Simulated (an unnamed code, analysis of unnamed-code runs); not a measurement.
# ZnS (F-43m):N_S (−1), core-level shifts

Aim: core-level binding energies of the atoms next to N_S in ZnS (F-43m), against far atoms. Model: a cell of 64 host atoms with 1 S taken out and 1 N put in, relaxed beforehand.

Method: plane-wave PAW DFT, LDA; single point of a charged defect supercell with a full core hole on one atom, in the unnamed code.

## 1. The starting structure

The cell holds 64 atoms: 32 Zn, 31 S and 1 N. Its edges and angles: a = 10.593 Å, b = 10.593 Å, c = 10.593 Å, α = 90.0°, β = 90.0°, γ = 90.0°. It derives from ZnS (space group F-43m). Nearest the centre at fractional (0.375, 0.375, 0.375): N8 at 0.01 Å, Zn57 at 1.92 Å, Zn34 at 1.93 Å, Zn19 at 1.93 Å, Zn12 at 1.93 Å, S53 at 3.67 Å, S46 at 3.68 Å, S31 at 3.68 Å. The cell carries charge −1.

The cell's shortest repeat is 10.6 Å.

## 2. A core hole on one atom

The cell is charged (−1), so each hole is a run of its own, at one more unit of charge.

The input, core.qm1.Zn_a/input.yaml:

```yaml
crystal:
  lattice:
    - [10.59340772, 0.0, 0.0]
    - [0.0, 0.0, -10.59340772]
    - [0.0, 10.59340772, 0.0]
  atoms:
    - { symbol: Zn_a, position: [-0.00021140657, -6.25134e-05, 0.00024223015] }
    - { symbol: Zn, position: [0.00160129462, 0.24980240831, 0.25010972809] }
    - { symbol: Zn, position: [0.24964749805, 0.00171434453, 0.25007916892] }
    - { symbol: Zn, position: [0.24963969933, 0.24974716948, 0.00203895566] }
    - { symbol: S, position: [0.12872711777, 0.12885548629, 0.37660134454] }
    - { symbol: S, position: [0.12876462204, 0.37629659848, 0.12919022587] }
    - { symbol: S, position: [0.37616964677, 0.12887960541, 0.12920754398] }
    - { symbol: "N", position: [0.37440145253, 0.37454704865, 0.37487821985] }
    - { symbol: Zn, position: [0.00186235127, 0.00195754026, 0.49836006389] }
    - { symbol: Zn, position: [0.00184908865, 0.25107907874, 0.74742397664] }
    - { symbol: Zn, position: [0.25095084379, 0.00198163186, 0.74740949449] }
    - { symbol: Zn, position: [0.26938452641, 0.26950007121, 0.47982189293] }
    - { symbol: S, position: [0.12491949821, 0.12504049601, 0.87475676215] }
    - { symbol: S, position: [0.12874120688, 0.37276725417, 0.62051591412] }
    - { symbol: S, position: [0.3726577017, 0.12889563783, 0.62053254417] }
    - { symbol: S, position: [0.37440190407, 0.37454526814, 0.87487910674] }
    - { symbol: Zn, position: [0.0018645209, 0.49801693359, 0.00229503679] }
    - { symbol: Zn, position: [0.00186154764, 0.74710860016, 0.25143497553] }
    - { symbol: Zn, position: [0.26945497089, 0.47953887295, 0.26978864254] }
    - { symbol: Zn, position: [0.25090472787, 0.7470827986, 0.00229387427] }
    - { symbol: S, position: [0.12876406586, 0.6201879304, 0.37308658937] }
    - { symbol: S, position: [0.12490882842, 0.87444986592, 0.12537222683] }
    - { symbol: S, position: [0.37267808277, 0.62021221879, 0.12917458157] }
    - { symbol: S, position: [0.37440799134, 0.87454151434, 0.37487193654] }
    - { symbol: Zn, position: [0.00162005185, 0.49930870023, 0.49961672901] }
    - { symbol: Zn, position: [-0.00019876105, 0.74915759574, 0.74948055905] }
    - { symbol: Zn, position: [0.24966893422, 0.49927334829, 0.7476349247] }
    - { symbol: Zn, position: [0.24965756445, 0.74730709387, 0.49962384007] }
    - { symbol: S, position: [0.12494314359, 0.62399516916, 0.8749265389] }
    - { symbol: S, position: [0.12494469985, 0.87460742432, 0.62435389885] }
    - { symbol: S, position: [0.37619179269, 0.62019273618, 0.62052676117] }
    - { symbol: S, position: [0.37439668445, 0.87453496785, 0.87486639912] }
    - { symbol: Zn, position: [0.49788013825, 0.00197715536, 0.00230647906] }
    - { symbol: Zn, position: [0.47943177397, 0.26957291454, 0.26984019433] }
    - { symbol: Zn, position: [0.74697302508, 0.00199109985, 0.25141444593] }
    - { symbol: Zn, position: [0.74695760804, 0.25105920885, 0.00230499717] }
    - { symbol: S, position: [0.62007224418, 0.12889139556, 0.37312105293] }
    - { symbol: S, position: [0.62005284375, 0.37281086814, 0.12918807786] }
    - { symbol: S, position: [0.87432236773, 0.12506976217, 0.12538689633] }
    - { symbol: S, position: [0.87440637717, 0.37455449699, 0.37487631524] }
    - { symbol: Zn, position: [0.49917135653, 0.00174269736, 0.49962642258] }
    - { symbol: Zn, position: [0.49917607582, 0.24980541147, 0.74767341672] }
    - { symbol: Zn, position: [0.74902223585, -8.7612e-05, 0.7494699686] }
    - { symbol: Zn, position: [0.74724508728, 0.24975909016, 0.49964300083] }
    - { symbol: S, position: [0.62388986425, 0.12506290377, 0.87494835093] }
    - { symbol: S, position: [0.62010112682, 0.37630254276, 0.62052834036] }
    - { symbol: S, position: [0.87451109718, 0.12503329365, 0.62436353203] }
    - { symbol: S, position: [0.87441344133, 0.37453923776, 0.87486241235] }
    - { symbol: Zn, position: [0.49918816932, 0.49934191635, 0.00200278686] }
    - { symbol: Zn, position: [0.49917569329, 0.74736534565, 0.25010713492] }
    - { symbol: Zn, position: [0.74724479027, 0.49930575766, 0.25007235295] }
    - { symbol: Zn, position: [0.74904068231, 0.74915606788, 0.00026406238] }
    - { symbol: S, position: [0.62008951051, 0.62018896155, 0.37660066293] }
    - { symbol: S, position: [0.62390449618, 0.87463052066, 0.12538887603] }
    - { symbol: S, position: [0.87452692693, 0.62403737604, 0.12538598696] }
    - { symbol: S, position: [0.874403224, 0.87453278593, 0.37488999539] }
    - { symbol: Zn, position: [0.47945963237, 0.47952989404, 0.47984372546] }
    - { symbol: Zn, position: [0.49785925942, 0.74711856176, 0.74741532849] }
    - { symbol: Zn, position: [0.74698824658, 0.49802526218, 0.74742338388] }
    - { symbol: Zn, position: [0.74695556625, 0.74707844228, 0.4983552366] }
    - { symbol: S, position: [0.62391422007, 0.62406784459, 0.8747548211] }
    - { symbol: S, position: [0.62389298209, 0.87445763457, 0.62433861853] }
    - { symbol: S, position: [0.87433214729, 0.62402294326, 0.62434117188] }
    - { symbol: S, position: [0.87441503224, 0.87454186935, 0.87485656621] }
basis:
  ecutwfc: 420
  xc_grid: 2
hamiltonian:
  xc: lda
  pseudopotentials: { kind: paw, core_hole: { Zn_a: "2p" } }
kpoints:
  mp_grid: { grid: [1, 1, 1] }
magnetization:
  spin_polarized: true
  initial_magnetization: 0
  spin_locking: { lock_magnetization: hard }
scf:
  occupations: { method: fermi_dirac, width: 0.01 }
  max_iter: 60
output: {}
```

Started as:

```console
$ dft run input.yaml --threads 8 --pin off --max-ram 14131MiB --backend cpu --events-out ev --progress --plain --runs-dir out
```

Numbers of over 12 decimals in the logs are rounded to 6 here.

What it wrote:

```text
[... repeated set-up lines and file paths are left out, and long positions are rounded to six places ...]
Engine: dft, aarch64-unknown-linux-gnu
Pseudopotentials: kind: paw
Pseudopotential: Zn_a, paw, valence charge 13, recommended cutoff 420 eV (normal), Zn.paw, 2p core hole on 1 atom (core spin parallel to the valence's): core energy change +1342.888324 eV an atom, in the total energy; scattering error 0.008 eV; [...]
Pseudopotential: Zn, paw, valence charge 12, recommended cutoff 420 eV (normal), Zn.paw
Pseudopotential: S, paw, valence charge 6, recommended cutoff 420 eV (normal), S.paw
Pseudopotential: N, paw, valence charge 5, recommended cutoff 420 eV (normal), N.paw
Several datasets of one element share the cell: Zn_a, Zn
Functional definition: SPW92
  exchange = slater_x
  correlation = pw_c
Crystal: 64 atoms, lattice volume = 1188.795 Å³
Basis set: ecut = 420 eV, 23127 PW (Γ), exchange–correlation on 144×144×144 points (8 copies of the dense FFT grid, shifted against one another)
Bands: 352, of which v1, the nominal top of the filled ones, is band 288 counted from 1 (287 counted from 0)
Symmetry: 1 space group operations
Space group: P1 (ITA 1), of the structure as read, at distance tolerance 1.1e-4 Å
k-points: 1
Non-local potential: Zn_a, projectors of the file, l = 0: 2, l = 1: 2, l = 2: 3, l = 3: 1
Non-local potential: Zn, projectors of the file, l = 0: 2, l = 1: 2, l = 2: 3, l = 3: 1
Non-local potential: S, projectors of the file, l = 0: 2, l = 1: 2, l = 2: 2
Non-local potential: N, projectors of the file, l = 0: 2, l = 1: 2, l = 2: 1
PAW form: soft (Blöchl's): semilocal exchange-correlation on the pseudo side does not see the compensation charge
PAW frozen core: Zn_a, regenerated for the run's functional, and the local potential with it (the file was generated under x = pbe(κ = 0.804, μ = 0.219515), c = pbe(β = 0.066725))
PAW frozen core: Zn, regenerated for the run's functional, and the local potential with it (the file was generated under x = pbe(κ = 0.804, μ = 0.219515), c = pbe(β = 0.066725))
PAW frozen core: S, regenerated for the run's functional, and the local potential with it (the file was generated under x = pbe(κ = 0.804, μ = 0.219515), c = pbe(β = 0.066725))
PAW frozen core: N, regenerated for the run's functional, and the local potential with it (the file was generated under x = pbe(κ = 0.804, μ = 0.219515), c = pbe(β = 0.066725))
PAW one-centre angular grid: Zn_a, 590 points (default); XC on its mesh's 2673 points in the sphere
PAW one-centre angular grid: Zn, 590 points (default); XC on 64 Gauss nodes
PAW one-centre angular grid: S, 110 points (default); XC on 64 Gauss nodes
PAW one-centre angular grid: N, 110 points (default); XC on 64 Gauss nodes
Initial density: superposition of atomic densities (chi_scale 0.1, normalization cell, long waves kept (reshape's long-wave potential 0.08 eV rms))
Initial wavefunctions: pseudopotential atomic-orbital guess
Functional: x = slater, c = lda
iter 1 solved again at ethr=2.21e-3 eV; its pass at ethr=3.10e-3 eV (dr2=1.27e1 eV) is discarded
SCF iter   1: F=—  HF=-130237.188562 eV  |F-HF|=—  |Δ(HF+E_count)|=         —  Δρ=1.89e-2 (↑1.89e-2 ↓1.89e-2)  dr2=1.27e1  dr2_m=1.29e-9  M=0.000 μB ∫|m|=0.000 μB  β_m=0.30  ethr=2.21e-3  ⟨swp⟩=17.0  Hψ=5650  notcnv=0  defer=2
preconditioner: auto → Resta (q_TF=auto, 2.418 Å⁻¹)  ε∞=6.2  [insulator: Δε(μ)=2.196 eV  Ē_g=11.361 eV  σ=0.010 eV  W_gap=1.00  n_scr=256 (ndim 8)  ℏωp=25.8 eV  f_vac=0.000  D(μ)=0.00/eV (n_scr^D=0)  ε∞_Penn≈6.2]
spin=Collinear: Resta preconditioning applied to the charge; magnetization (m = ρ↑ − ρ↓) channel mixes plain (no charge-response kernel on spin).
SCF iter   2: F=—  HF=-130234.818139 eV  |F-HF|=—  |Δ(HF+E_count)|=    2.37e0  Δρ=1.19e-2 (↑1.19e-2 ↓1.19e-2)  dr2=5.34e0  dr2_m=1.42e-3  M=0.000 μB ∫|m|=0.099 μB  β_m=0.51  ethr=2.21e-3  ⟨swp⟩=2.0  Hψ=1114  notcnv=0  defer=62
SCF iter   3: F=—  HF=-130233.302529 eV  |F-HF|=—  |Δ(HF+E_count)|=    1.52e0  Δρ=4.53e-3 (↑4.53e-3 ↓4.47e-3)  dr2=8.03e-1  dr2_m=6.26e-5  M=0.000 μB ∫|m|=0.068 μB  β_m=0.53  ethr=9.27e-4  ⟨swp⟩=2.0  Hψ=804  notcnv=0  defer=112
SCF iter   4: F=—  HF=-130233.100628 eV  |F-HF|=—  |Δ(HF+E_count)|=   2.02e-1  Δρ=1.69e-3 (↑1.62e-3 ↓1.69e-3)  dr2=8.99e-2  dr2_m=1.24e-4  M=0.000 μB ∫|m|=0.051 μB  β_m=0.62  ethr=1.39e-4  ⟨swp⟩=2.0  Hψ=1326  notcnv=0  defer=112
SCF iter   5: F=—  HF=-130233.101493 eV  |F-HF|=—  |Δ(HF+E_count)|=   8.65e-4  Δρ=6.26e-4 (↑6.16e-4 ↓6.26e-4)  dr2=1.98e-2  dr2_m=9.44e-6  M=0.000 μB ∫|m|=0.042 μB  β_m=0.66  ethr=1.56e-5  ⟨swp⟩=2.0  Hψ=1175  notcnv=0  defer=112
SCF iter   6: F=—  HF=-130233.100491 eV  |F-HF|=—  |Δ(HF+E_count)|=   1.00e-3  Δρ=1.88e-4 (↑1.87e-4 ↓1.88e-4)  dr2=1.60e-3  dr2_m=2.87e-6  M=0.000 μB ∫|m|=0.038 μB  β_m=0.74  ethr=3.43e-6  ⟨swp⟩=2.0  Hψ=1178  notcnv=0  defer=112
SCF iter   7: F=—  HF=-130233.100930 eV  |F-HF|=—  |Δ(HF+E_count)|=   4.38e-4  Δρ=6.96e-5 (↑6.90e-5 ↓6.96e-5)  dr2=2.30e-4  dr2_m=1.41e-8  M=0.000 μB ∫|m|=0.038 μB  β_m=0.87  ethr=2.77e-7  ⟨swp⟩=2.0  Hψ=1156  notcnv=0  defer=112
SCF iter   8: F=—  HF=-130233.101074 eV  |F-HF|=—  |Δ(HF+E_count)|=   1.44e-4  Δρ=5.24e-5 (↑5.23e-5 ↓5.24e-5)  dr2=8.23e-5  dr2_m=7.97e-10  M=0.000 μB ∫|m|=0.038 μB  β_m=0.71  ethr=3.98e-8  ⟨swp⟩=2.0  Hψ=1168  notcnv=0  defer=112
SCF iter   9: F=—  HF=-130233.101797 eV  |F-HF|=—  |Δ(HF+E_count)|=   7.23e-4  Δρ=1.49e-5 (↑1.48e-5 ↓1.49e-5)  dr2=7.98e-6  dr2_m=9.26e-9  M=0.000 μB ∫|m|=0.038 μB  β_m=0.67  ethr=1.43e-8  ⟨swp⟩=2.0  Hψ=1168  notcnv=0  defer=112
SCF iter  10: F=—  HF=-130233.101795 eV  |F-HF|=—  |Δ(HF+E_count)|=   2.38e-6  Δρ=4.21e-6 (↑3.83e-6 ↓4.21e-6)  dr2=6.53e-7  dr2_m=1.34e-9  M=0.000 μB ∫|m|=0.038 μB  β_m=0.72  ethr=1.38e-9  ⟨swp⟩=2.0  Hψ=1168  notcnv=0  defer=112
SCF iter  11: F=—  HF=-130233.101795 eV  |F-HF|=—  |Δ(HF+E_count)|=   3.05e-7  Δρ=2.75e-6 (↑2.75e-6 ↓2.71e-6)  dr2=2.77e-7  dr2_m=1.39e-11  M=0.000 μB ∫|m|=0.038 μB  β_m=0.68  ethr=1.13e-10  ⟨swp⟩=3.0  Hψ=1172  notcnv=0  defer=112
SCF iter  12: F=—  HF=-130233.101795 eV  |F-HF|=—  |Δ(HF+E_count)|=   3.01e-8  Δρ=1.35e-6 (↑1.33e-6 ↓1.35e-6)  dr2=1.01e-7  dr2_m=2.64e-11  M=0.000 μB ∫|m|=0.038 μB  β_m=0.65  ethr=4.81e-11  ⟨swp⟩=3.0  Hψ=1174  notcnv=0  defer=112
SCF iter  13: F=-130233.101795 eV  HF=-130233.101795 eV  |F-HF|=1.55e-8  |Δ(HF+E_count)|=   2.93e-8  Δρ=5.79e-7 (↑5.79e-7 ↓5.59e-7)  dr2=2.61e-8  dr2_m=2.32e-11  M=0.000 μB ∫|m|=0.038 μB  ethr=1.74e-11  ⟨swp⟩=3.0  Hψ=1638  notcnv=0
SCF 1 converged in 13 iterations: F = -130233.101795 eV  dr2 = 2.61e-8
  greatest PAW one-centre occupation: 0.996 electrons in one spin orbital (limit 2), on the Zn atom at site 0 (counted from 0), in its partial waves of l = 2
SCF converged after 13 iterations
Stability checked in part: among states of this total moment the steps that led to this state did not find it unstable. No probe was made; neither looks for a lower state of another moment (fixed_total_moment; see scf.lower_state_search)
Magnetization: 0.0000 μB (288.0000 up, 288.0000 down)
Absolute magnetization: 0.0728 μB (∫|ρ↑−ρ↓|, with the PAW one-centre terms)
Spin contamination: 0.0005 ħ² per cell (⟨S²⟩ above its minimum at these occupations)
Per-site moments (μB) at R_I (Å): [(0.011103, 0.947901), (-4.5108988486221745e-5, 0.945220), (-4.5119777218699216e-5, 0.945215), [... 61 left out ...]
Free energy (F): -130233.101795 eV
Harris-Foulkes:  -130233.101795 eV  (|F-HF|=1.55e-8)
Internal energy: -130233.101795 eV  (E = F + TS)
E sigma→0 (E₀):  -130233.101795 eV
Fermi energy:    7.248561 (↑ 7.247637, ↓ 7.249664) eV
--- Per-component energies (eV) ---
  E_band       = 179.099146
  E_kinetic    = 7688.149295
  E_local      = -64981.458215  (includes V_loc(G=0)·N_el)
  E_nonlocal   = 20633.869917
  E_hartree    = 27111.658882
  E_xc         = -7389.850804
  E_vxc        = -4535.092352  (∫ρ·V_xc dr)
  E_paw        = -73839.734822  (= ΣΔE_a)
  E_vpaw       = -12849.703140  (= ΣTr[D̂ρ^β])
  E_aug_tail   = -0.011692  (compensation charges beyond the density's cutoff)
  E_ewald      = -40851.713229
  E_core_change = 1395.988872  (= ΣΔE_core)
  E_smearing   = -0.000000  (= −TS)
  E_closure    = -0.000000  (closes the sum)
  Σ components = -130233.101795   (vs F -130233.101795, Δ=0.00e0)
```

Run time: 16 s. Hardware: 8 threads of Arm Neoverse V2, shared host; peak memory 2.3 GiB.

## 3. The other atoms

The same input with the label on another atom. Differences of total energies between atoms of one element are shifts of the binding energy; the hole's own image term cancels, but its interaction with the images of the charged defect depends on where it sits, and is left in.

```
atom  shell  distance (Å)  shift from the farthest atom (eV)  time
 S53     2p          3.67                              -0.20  16 s
 S40     2p          5.29                              -0.13  15 s
 S64     2p          9.17                              +0.00  16 s
Zn57     2p          1.92                              -0.55  16 s
Zn51     2p          4.36                              -0.12  14 s
 Zn1     2p          6.88                              +0.00  16 s
```

## 4. Outcome

* shift of Zn 2p on Zn57, 1.9 Å from the centre: -0.55 eV
* shift of S 2p on S53, 3.7 Å from the centre: -0.20 eV
* shift of S 2p on S40, 5.3 Å from the centre: -0.13 eV
* shift of Zn 2p on Zn51, 4.4 Å from the centre: -0.12 eV

**Reading.** The largest shift is -0.55 eV, on Zn57: a lower binding energy, as for an atom that has gained charge or whose hole is screened by the defect's electrons. Total-energy differences hold the final-state screening. The far atom is only some ångströms off, so it stands for the bulk roughly; holes see their images. Limits: sampling at the zone centre alone can move energies of charged and open-shell states by tenths of an eV or more in cells of this size; LDA makes the gap too small and tends to spread out bound carriers.

[Logs are printed without paths, hosts, clocks, repeated set-up lines and the standing remarks that a program may print on its own settings, such as how far it seeks lower states.]

[Hosts, paths, dates, database ids (printed as entryN), source tags and the programs' standing remarks are cut or masked in the printed files.]

[For some hosts the program warned that the k-mesh of the response run may be too coarse for force constants and the static dielectric constant; such warnings are not shown here.]
